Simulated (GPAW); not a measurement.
Records of electronic-structure calculations.

```xyz
5
Lattice="3.055 0.000 0.000 -1.528 2.646 0.000 0.000 0.000 23.153" Properties=species:S:1:pos:R:3 subject="Screening of a field by Cr2CS2 MXene monolayer" method="GPAW, PAW setups; slab in vacuum (and 2 further levels or steps)" program="GPAW 26.7.0" settings_of_one_run="mode pw, cutoff 500 eV, PBE, k mesh (12, 12), fermi-dirac smearing, smearing width 0.05 eV, nbands 160, dipole on, probe 6.8 Å, vac 9 Å, collinear spin, starting moments 0 2 0 2 0 μB" cost="9 runs, 1.7 h in all on 1 thread of Arm Neoverse V1, shared host (the runs of this entry)" notes="One magnetic start was tried; another order may lie lower. The layer’s cell and atoms come from the relaxation; spin-orbit coupling and temperature are left out." work_function_upper_and_lower_face="5.461 and 5.447 eV" dipole_along_the_normal="-3.4e-4 e Å, near the numerical noise" induced_dipole_per_field="0.325 e Å per V/Å" out_of_plane_polarisability_per_area_alpha_eps_0_a="7.26 Å"
S     0.000    1.764    9.000
Cr    1.528    0.882   10.530
C     0.000    0.000   11.577
Cr    0.000    1.764   12.623
S     1.528    0.882   14.153
```

[Logs are printed without paths, hosts, clocks, repeated set-up lines and the standing remarks that a program may print on its own settings, such as how far it seeks lower states.]

[Hosts, paths, dates, database ids (printed as entryN), source tags and the programs' standing remarks are cut or masked in the printed files.]
